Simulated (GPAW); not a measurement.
Computed results, one entry a study.

```json
{"subject": "STM contrast on NbSi2As4 monolayer", "lattice_ang": [[3.6805, -0.0, 0.0], [-1.8402, 3.1874, 0.0], [0.0, 0.0, 26.0339]], "atoms": [["As", 0.0, 0.0, 0.3073], ["Si", 0.3333, 0.6667, 0.3495], ["As", 0.3333, 0.6667, 0.4409], ["Nb", 0.0, 0.0, 0.5], ["As", 0.3333, 0.6667, 0.5591], ["Si", 0.3333, 0.6667, 0.6505], ["As", 0.0, 1.0, 0.6927]], "method": "GPAW, PAW setups; slab in vacuum (and 1 further level or step)", "program": "GPAW 26.7.0", "settings_of_one_run": "mode pw, cutoff 400 eV, PBE, k mesh (9, 9), fermi-dirac smearing, smearing width 0.05 eV, nbands 200, dipole on, probe 5.8 Å, height 3 Å, vac 8 Å, STM (-1, 1) V, collinear spin, starting moments 0 0 0 1 0 0 0 μB", "cost": "2 runs, 61 min in all on 1 thread of Arm Neoverse V2, shared host (the runs of this entry)", "notes": "One magnetic start was tried; another order may lie lower. The layer’s cell and atoms come from the relaxation; spin-orbit coupling and temperature are left out.", "results": {"work_function_upper_and_lower_face": "5.005 and 4.996 eV", "dipole_along_the_normal": "-7.5e-4 e Å", "corrugation_at_minus_1_v": "0.519 Å", "corrugation_at_1_v": "0.301 Å"}}
```

[Logs are printed without paths, hosts, clocks, repeated set-up lines and the standing remarks that a program may print on its own settings, such as how far it seeks lower states.]

[Hosts, paths, dates, database ids (printed as entryN), source tags and the programs' standing remarks are cut or masked in the printed files.]
